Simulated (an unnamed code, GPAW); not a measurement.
# Cutoff, mesh and smearing for a 6-layer slab of Ru(0001), part 2 of 3

Aim: the settings at which the work function of a 6-layer slab of Ru(0001) stops moving.

GPAW 26.7.0 and the unnamed code; unnamed-code plane waves; slab in vacuum with a dipole correction, relaxation (the session's first sound run).

So far, upper work function (eV): step 2 (relaxation) 5.01.

## Step 3: The slab's potential

The work function is the vacuum plateau of the electrostatic potential less the Fermi level; a dipole layer lets the two faces have plateaus of their own.

This step: GPAW, PAW setups; slab in vacuum (GPAW 26.7.0).

Contents of run.py:

```python
import json
import numpy as np
from ase import Atoms
from gpaw import GPAW, PW

slab = Atoms(
    ['Ru', 'Ru', 'Ru', 'Ru', 'Ru', 'Ru'],
    positions=[
        [2.70000, 1.55885, 9.00000],
        [0.00000, 0.00000, 11.13840],
        [2.70000, 1.55885, 13.27680],
        [0.00000, -0.00000, 15.45179],
        [2.70000, 1.55885, 17.61284],
        [-0.00000, 0.00000, 19.68343]],
    cell=[[2.7, 0.0, 0.0], [1.35, 2.33827, 0.0], [0.0, 0.0, 28.692]],
    pbc=[True, True, False])

slab.calc = GPAW(mode=PW(400), xc='PBE', kpts={'size': (13, 13, 1), 'gamma': True},
                 occupations={'name': 'fermi-dirac', 'width': 0.1}, nbands='140%',
                 convergence={'density': 1e-05}, maxiter=200,
                 poissonsolver={'dipolelayer': 'xy'},
                 symmetry={'tolerance': 1e-3}, txt='slab.txt')
result = {}
energy = slab.get_potential_energy()
fermi = slab.calc.get_fermi_level()
v = slab.calc.get_electrostatic_potential().mean((0, 1)) - fermi
n = slab.calc.get_pseudo_density().mean((0, 1))
L = slab.cell[2, 2]
z = np.arange(len(v)) * L / len(v)
low, high = slab.positions[:, 2].min(), slab.positions[:, 2].max()
below, above = np.interp([low - 6.8, high + 6.8], z, v)
slopes = [np.interp(x, z, np.gradient(v, z)) for x in (low - 6.8, high + 6.8)]
eps = np.array([[slab.calc.get_eigenvalues(k, s) for k in range(len(slab.calc.get_ibz_k_points()))]
                for s in range(slab.calc.get_number_of_spins())]) - fermi
top, bottom = eps[eps < 0].max(), eps[eps > 0].min()
dipole = slab.get_dipole_moment()[2]
print(f'energy {energy:.4f} eV, Fermi level {fermi:.4f} eV, dipole {dipole:.5f} e A')
print(f'potential 6.8 A off the faces, from the Fermi level: lower {below:.4f} eV, upper {above:.4f} eV')
print(f'slope of the potential there: lower {slopes[0]:.5f}, upper {slopes[1]:.5f} eV/A')
print(f'nearest levels on the mesh: {top:.4f} and {bottom:.4f} eV')
print('magnetic moment', round(slab.get_magnetic_moment(), 3))
result.update(energy=energy, fermi=fermi, dipole=dipole, below=below, above=above, slopes=slopes, edges=[top, bottom],
              z=z.tolist(), v=v.tolist(), n=n.tolist(), positions=slab.positions.tolist(),
              forces=slab.get_forces(apply_constraint=False).tolist(), moments=slab.get_magnetic_moments().tolist())
json.dump(result, open('result.json', 'w'))
```

Run with:

```sh
$ OMP_NUM_THREADS=1 OPENBLAS_NUM_THREADS=1 python run.py
```

Log:

```text
energy -54.2192 eV, Fermi level 3.3402 eV, dipole 0.00201 e A
potential 6.8 A off the faces, from the Fermi level: lower 5.0560 eV, upper 4.9946 eV
slope of the potential there: lower -0.00009, upper 0.00023 eV/A
nearest levels on the mesh: -0.0035 and 0.0070 eV
magnetic moment 0.0
```

Numbers from this step:

```
dipole along the normal                    : 0.002012 e·Å
levels nearest the Fermi level on the mesh : -0.003454, 0.006969 eV from the Fermi level
upper work function                        : 4.995 eV
lower work function                        : 5.056 eV
```

The electrostatic potential energy of an electron (without an applied field's), less the Fermi level, planar mean oscillates, so the rows of the table below give means over windows of 2.13 Å about each position, cut where the curve ends. Its maxima inside the range that stand out by 2 % of the span (Å: eV): 10.1: -1.86, 12.2: -2.00, 14.3: -1.62, 16.6: -1.86, 18.7: -2.70. Its minima: 9.0: -27.9, 11.2: -28.4, 13.3: -28.3, 15.4: -28.1, 17.6: -28.5, 19.7: -28.0.

The electrostatic potential energy of an electron (without an applied field's), less the Fermi level, planar mean by z; means over each step:

| z (Å) | electrostatic potential energy of an electron (without an applied field's), less the Fermi level, planar mean (eV) |
| --- | --- |
| 1.06 | 5.05 |
| 3.19 | 5.06 |
| 5.32 | 5.04 |
| 7.46 | 1.50 |
| 9.58 | -13.3 |
| 11.71 | -13.6 |
| 13.84 | -13.3 |
| 15.97 | -13.4 |
| 18.11 | -14.1 |
| 20.23 | -11.0 |
| 22.36 | 4.79 |
| 24.50 | 4.99 |
| 26.62 | 4.99 |

The pseudo valence density, planar mean oscillates, so the rows of the table below give means over windows of 2.13 Å about each position, cut where the curve ends. Its maxima inside the range that stand out by 2 % of the span (Å: e/Å³): 8.9: 2.61, 11.1: 2.58, 13.2: 2.55, 15.5: 2.63, 17.6: 2.67, 19.8: 2.60. Its minima: 10.0: 0.382, 12.1: 0.381, 14.5: 0.359, 16.6: 0.361, 18.7: 0.414.

Table of pseudo valence density, planar mean by z; means over each step:

| z (Å) | pseudo valence density, planar mean (e/Å³) |
| --- | --- |
| 3.19 | 2.7e-6 |
| 5.32 | 5.9e-4 |
| 7.46 | 0.161 |
| 9.58 | 1.19 |
| 11.71 | 1.19 |
| 13.84 | 1.17 |
| 15.97 | 1.18 |
| 18.11 | 1.21 |
| 20.23 | 1.04 |
| 22.36 | 0.00731 |
| 24.50 | 3.6e-5 |

Force by atom:

| atom | x (eV/Å) | y (eV/Å) | z (eV/Å) | size |
| --- | --- | --- | --- | --- |
| Ru1 | 0.000 | 0.000 | 0.591 | 0.591 |
| Ru2 | 0.000 | 0.000 | -0.642 | 0.642 |
| Ru3 | 0.000 | 0.000 | 0.079 | 0.079 |
| Ru4 | 0.000 | 0.000 | -0.008 | 0.008 |
| Ru5 | 0.000 | 0.000 | -0.020 | 0.020 |
| Ru6 | 0.000 | 0.000 | 0.000 | 0.000 |

The potential is flat to 2.3e-4 eV/Å where it is read, so the vacuum is wide enough. The geometry is the other program's minimum; here the largest force on a free atom is 0.020 eV/Å.

## Step 4: Cutoff 200

The cutoff limits how sharply the smooth valence waves can vary, which tells mostly near the atoms.

Edit run.py of step 3 so:

```diff
@@ -17,3 +17,3 @@
 
-slab.calc = GPAW(mode=PW(400), xc='PBE', kpts={'size': (13, 13, 1), 'gamma': True},
+slab.calc = GPAW(mode=PW(200), xc='PBE', kpts={'size': (13, 13, 1), 'gamma': True},
                  occupations={'name': 'fermi-dirac', 'width': 0.1}, nbands='140%',
```

Log:

```text
energy -49.5653 eV, Fermi level 3.3797 eV, dipole 0.00191 e A
potential 6.8 A off the faces, from the Fermi level: lower 5.0974 eV, upper 5.0365 eV
slope of the potential there: lower -0.00098, upper 0.00051 eV/A
nearest levels on the mesh: -0.0026 and 0.0169 eV
magnetic moment 0.0
```

The run finished. A setting was moved off its sound value on purpose, so it serves as a test and not as the result.

The fault put into the input: a cutoff under that of the base run: the energy of the cell lies 4.7 eV from the base value (ecut = 200).

The two runs compared:

| quantity | this run | sound run | difference |
| --- | --- | --- | --- |
| upper work function (eV) | 5.0365 | 4.9946 | 0.0420 |
| lower work function (eV) | 5.0974 | 5.0560 | 0.0414 |

The two runs differ clearly in the upper work function: 5.04 eV against 4.99 eV.

## Step 5: Cutoff 300

The cutoff limits how sharply the smooth valence waves can vary, which tells mostly near the atoms.

Edit run.py of step 4 so:

```diff
@@ -17,3 +17,3 @@
 
-slab.calc = GPAW(mode=PW(200), xc='PBE', kpts={'size': (13, 13, 1), 'gamma': True},
+slab.calc = GPAW(mode=PW(300), xc='PBE', kpts={'size': (13, 13, 1), 'gamma': True},
                  occupations={'name': 'fermi-dirac', 'width': 0.1}, nbands='140%',
```

Log:

```text
energy -52.4168 eV, Fermi level 3.3511 eV, dipole 0.00211 e A
potential 6.8 A off the faces, from the Fermi level: lower 5.0688 eV, upper 5.0070 eV
slope of the potential there: lower -0.00032, upper 0.00029 eV/A
nearest levels on the mesh: -0.0135 and 0.0002 eV
magnetic moment 0.0
```

The run finished. A setting was moved off its sound value on purpose, so it serves as a test and not as the result.

The fault put into the input: a cutoff under that of the base run: the energy of the cell lies 1.8 eV from the base value (ecut = 300).

The two runs compared:

| quantity | this run | sound run | difference |
| --- | --- | --- | --- |
| upper work function (eV) | 5.0070 | 4.9946 | 0.0125 |
| lower work function (eV) | 5.0688 | 5.0560 | 0.0128 |

## Step 6: Cutoff 700: ecut = 700

The cutoff limits how sharply the smooth valence waves can vary, which tells mostly near the atoms.

Edit run.py of step 5 so:

```diff
@@ -17,3 +17,3 @@
 
-slab.calc = GPAW(mode=PW(300), xc='PBE', kpts={'size': (13, 13, 1), 'gamma': True},
+slab.calc = GPAW(mode=PW(700), xc='PBE', kpts={'size': (13, 13, 1), 'gamma': True},
                  occupations={'name': 'fermi-dirac', 'width': 0.1}, nbands='140%',
```

Log:

```text
energy -54.7435 eV, Fermi level 3.3384 eV, dipole 0.00206 e A
potential 6.8 A off the faces, from the Fermi level: lower 5.0547 eV, upper 4.9942 eV
slope of the potential there: lower -0.00000, upper 0.00009 eV/A
nearest levels on the mesh: -0.0038 and 0.0066 eV
magnetic moment 0.0
```

This step gave:

```
dipole along the normal                    : 0.002059 e·Å
levels nearest the Fermi level on the mesh : -0.003778, 0.006625 eV from the Fermi level
upper work function                        : 4.994 eV
lower work function                        : 5.055 eV
```

The electrostatic potential energy of an electron (without an applied field's), less the Fermi level, planar mean oscillates, so the rows of the table below give means over windows of 2.15 Å about each position, cut where the curve ends. Its maxima inside the range that stand out by 2 % of the span (Å: eV): 10.0: -1.84, 12.3: -2.13, 14.3: -1.61, 16.5: -1.82, 18.6: -2.61. Its minima: 9.0: -28.0, 11.2: -28.4, 13.3: -28.2, 15.4: -27.9, 17.6: -28.5, 19.7: -28.0.

Electrostatic potential energy of an electron (without an applied field's), less the Fermi level, planar mean against z; means over each step:

| z (Å) | electrostatic potential energy of an electron (without an applied field's), less the Fermi level, planar mean (eV) |
| --- | --- |
| 1.07 | 5.05 |
| 3.22 | 5.05 |
| 5.37 | 5.04 |
| 7.52 | 0.785 |
| 9.67 | -13.4 |
| 11.82 | -13.6 |
| 13.97 | -13.2 |
| 16.12 | -13.4 |
| 18.27 | -14.3 |
| 20.42 | -9.17 |
| 22.57 | 4.87 |
| 24.72 | 4.99 |
| 26.87 | 4.99 |

The pseudo valence density, planar mean oscillates, so the rows of the table below give means over windows of 2.07 Å about each position, cut where the curve ends. Its maxima inside the range that stand out by 2 % of the span (Å: e/Å³): 8.9: 2.61, 11.2: 2.68, 13.2: 2.65, 15.5: 2.68, 17.5: 2.60, 19.6: 2.60. Its minima: 10.0: 0.374, 12.3: 0.375, 14.3: 0.350, 16.6: 0.361, 18.6: 0.409.

Table of pseudo valence density, planar mean by z; means over each step:

| z (Å) | pseudo valence density, planar mean (e/Å³) |
| --- | --- |
| 3.10 | 0 |
| 5.17 | 3.8e-4 |
| 7.24 | 0.0786 |
| 9.31 | 1.20 |
| 11.38 | 1.21 |
| 13.45 | 1.21 |
| 15.52 | 1.21 |
| 17.59 | 1.21 |
| 19.66 | 1.19 |
| 21.73 | 0.0344 |
| 23.80 | 1.9e-4 |

Force by atom:

| atom | x (eV/Å) | y (eV/Å) | z (eV/Å) | size |
| --- | --- | --- | --- | --- |
| Ru1 | 0.000 | 0.000 | 0.605 | 0.605 |
| Ru2 | 0.000 | 0.000 | -0.643 | 0.643 |
| Ru3 | 0.000 | 0.000 | 0.075 | 0.075 |
| Ru4 | 0.000 | 0.000 | -0.006 | 0.006 |
| Ru5 | 0.000 | 0.000 | -0.015 | 0.015 |
| Ru6 | 0.000 | 0.000 | -0.017 | 0.017 |

The upper face's work function is 4.994 eV, against 4.995 eV in the first plane-wave PBE run at this geometry.

## Step 7: K mesh 4×4

The mesh in the plane samples the bands: a metal's Fermi level needs it dense, and band edges must lie on it.

Edit run.py of step 6 so:

```diff
@@ -17,3 +17,3 @@
 
-slab.calc = GPAW(mode=PW(700), xc='PBE', kpts={'size': (13, 13, 1), 'gamma': True},
+slab.calc = GPAW(mode=PW(400), xc='PBE', kpts={'size': (4, 4, 1), 'gamma': True},
                  occupations={'name': 'fermi-dirac', 'width': 0.1}, nbands='140%',
```

Log:

```text
energy -54.5747 eV, Fermi level 3.4137 eV, dipole 0.00258 e A
potential 6.8 A off the faces, from the Fermi level: lower 4.8220 eV, upper 4.7444 eV
slope of the potential there: lower -0.00028, upper 0.00018 eV/A
nearest levels on the mesh: -0.1114 and 0.0390 eV
magnetic moment 0.0
```

The run finished with changed settings (kpts = [4, 4]); it serves as a test.

Side by side:

| quantity | this run | sound run | difference |
| --- | --- | --- | --- |
| upper work function (eV) | 4.7444 | 4.9946 | -0.250 |
| lower work function (eV) | 4.8220 | 5.0560 | -0.234 |

One result that differs is the upper work function, 4.74 eV against 4.99 eV.

## Step 8: K mesh 8×8

The mesh in the plane samples the bands: a metal's Fermi level needs it dense, and band edges must lie on it.

Edit run.py of step 7 so:

```diff
@@ -17,3 +17,3 @@
 
-slab.calc = GPAW(mode=PW(400), xc='PBE', kpts={'size': (4, 4, 1), 'gamma': True},
+slab.calc = GPAW(mode=PW(400), xc='PBE', kpts={'size': (8, 8, 1), 'gamma': True},
                  occupations={'name': 'fermi-dirac', 'width': 0.1}, nbands='140%',
```

Log:

```text
energy -54.2528 eV, Fermi level 3.3117 eV, dipole 0.00210 e A
potential 6.8 A off the faces, from the Fermi level: lower 5.0732 eV, upper 5.0094 eV
slope of the potential there: lower -0.00029, upper 0.00020 eV/A
nearest levels on the mesh: -0.0090 and 0.0066 eV
magnetic moment 0.0
```

The run finished with changed settings (kpts = [8, 8]); it serves as a test.

Side by side:

| quantity | this run | sound run | difference |
| --- | --- | --- | --- |
| upper work function (eV) | 5.0094 | 4.9946 | 0.0149 |
| lower work function (eV) | 5.0732 | 5.0560 | 0.0173 |

## Step 9: K mesh 20×20: kpts = [20, 20]

The mesh in the plane samples the bands: a metal's Fermi level needs it dense, and band edges must lie on it.

Edit run.py of step 8 so:

```diff
@@ -17,3 +17,3 @@
 
-slab.calc = GPAW(mode=PW(400), xc='PBE', kpts={'size': (8, 8, 1), 'gamma': True},
+slab.calc = GPAW(mode=PW(400), xc='PBE', kpts={'size': (20, 20, 1), 'gamma': True},
                  occupations={'name': 'fermi-dirac', 'width': 0.1}, nbands='140%',
```

Log:

```text
energy -54.2299 eV, Fermi level 3.3353 eV, dipole 0.00200 e A
potential 6.8 A off the faces, from the Fermi level: lower 5.0556 eV, upper 4.9949 eV
slope of the potential there: lower -0.00029, upper 0.00019 eV/A
nearest levels on the mesh: -0.0263 and 0.0125 eV
magnetic moment 0.0
```

Numbers from this step:

```
dipole along the normal                    : 0.001997 e·Å
levels nearest the Fermi level on the mesh : -0.02628, 0.01255 eV from the Fermi level
upper work function                        : 4.995 eV
lower work function                        : 5.056 eV
```

The upper face's work function is 4.995 eV, against 4.995 eV in the first plane-wave PBE run at this geometry.

## Step 10: Scheme Fermi-Dirac, smearing 0.3

Smearing changes the occupations near the Fermi level, and with them the level itself. Smearing helps the SCF of a metal converge, but it blurs occupations at band edges near the Fermi level.

Edit run.py of step 9 so:

```diff
@@ -17,4 +17,4 @@
 
-slab.calc = GPAW(mode=PW(400), xc='PBE', kpts={'size': (20, 20, 1), 'gamma': True},
-                 occupations={'name': 'fermi-dirac', 'width': 0.1}, nbands='140%',
+slab.calc = GPAW(mode=PW(400), xc='PBE', kpts={'size': (13, 13, 1), 'gamma': True},
+                 occupations={'name': 'fermi-dirac', 'width': 0.3}, nbands='140%',
                  convergence={'density': 1e-05}, maxiter=200,
```

Log:

```text
energy -54.1946 eV, Fermi level 3.3455 eV, dipole 0.00152 e A
potential 6.8 A off the faces, from the Fermi level: lower 5.0243 eV, upper 4.9772 eV
slope of the potential there: lower -0.00022, upper 0.00016 eV/A
nearest levels on the mesh: -0.0147 and 0.0159 eV
magnetic moment 0.0
```

Numbers from this step:

* dipole along the normal: 0.001519 e·Å
* levels nearest the Fermi level on the mesh: -0.01474, 0.01589 eV from the Fermi level
* upper work function: 4.977 eV
* lower work function: 5.024 eV

The electrostatic potential energy of an electron (without an applied field's), less the Fermi level, planar mean oscillates, so the rows of the table below give means over windows of 2.13 Å about each position, cut where the curve ends. Its maxima inside the range that stand out by 2 % of the span (Å: eV): 10.1: -1.85, 12.2: -2.01, 14.3: -1.61, 16.6: -1.87, 18.7: -2.68. Its minima: 9.0: -27.9, 11.2: -28.4, 13.3: -28.3, 15.4: -28.1, 17.6: -28.4, 19.7: -28.0.

Electrostatic potential energy of an electron (without an applied field's), less the Fermi level, planar mean against z; means over each step:

z (Å), electrostatic potential energy of an electron (without an applied field's), less the Fermi level, planar mean (eV) and a bar from the least value:
```
     1.06        5.0 ##############################
     3.19        5.0 ##############################
     5.32        5.0 ##############################
     7.46        1.5 ########################
     9.58      -13.3 #
    11.71      -13.6 #
    13.84      -13.3 #
    15.97      -13.4 #
    18.11      -14.0 
    20.23      -11.0 #####
    22.36        4.8 ##############################
    24.50        5.0 ##############################
    26.62        5.0 ##############################
```

The upper face's work function is 4.977 eV, against 4.995 eV in the first plane-wave PBE run at this geometry.

## Step 11: Result by level

The series side by side:

| no. | run | upper work function (eV) | lower work function (eV) |
| --- | --- | --- | --- |
| 1 | pw | 4.995 | 5.056 |
| 2 | cutoff 700 | 4.994 | 5.055 |
| 3 | k mesh 20×20 | 4.995 | 5.056 |
| 4 | scheme Fermi-Dirac, smearing 0.3 | 4.977 | 5.024 |

(Continued in part 3 of 3.)

[Logs are printed without paths, hosts, clocks, repeated set-up lines and the standing remarks that a program may print on its own settings, such as how far it seeks lower states.]

[Hosts, paths, dates, database ids (printed as entryN), source tags and the programs' standing remarks are cut or masked in the printed files.]
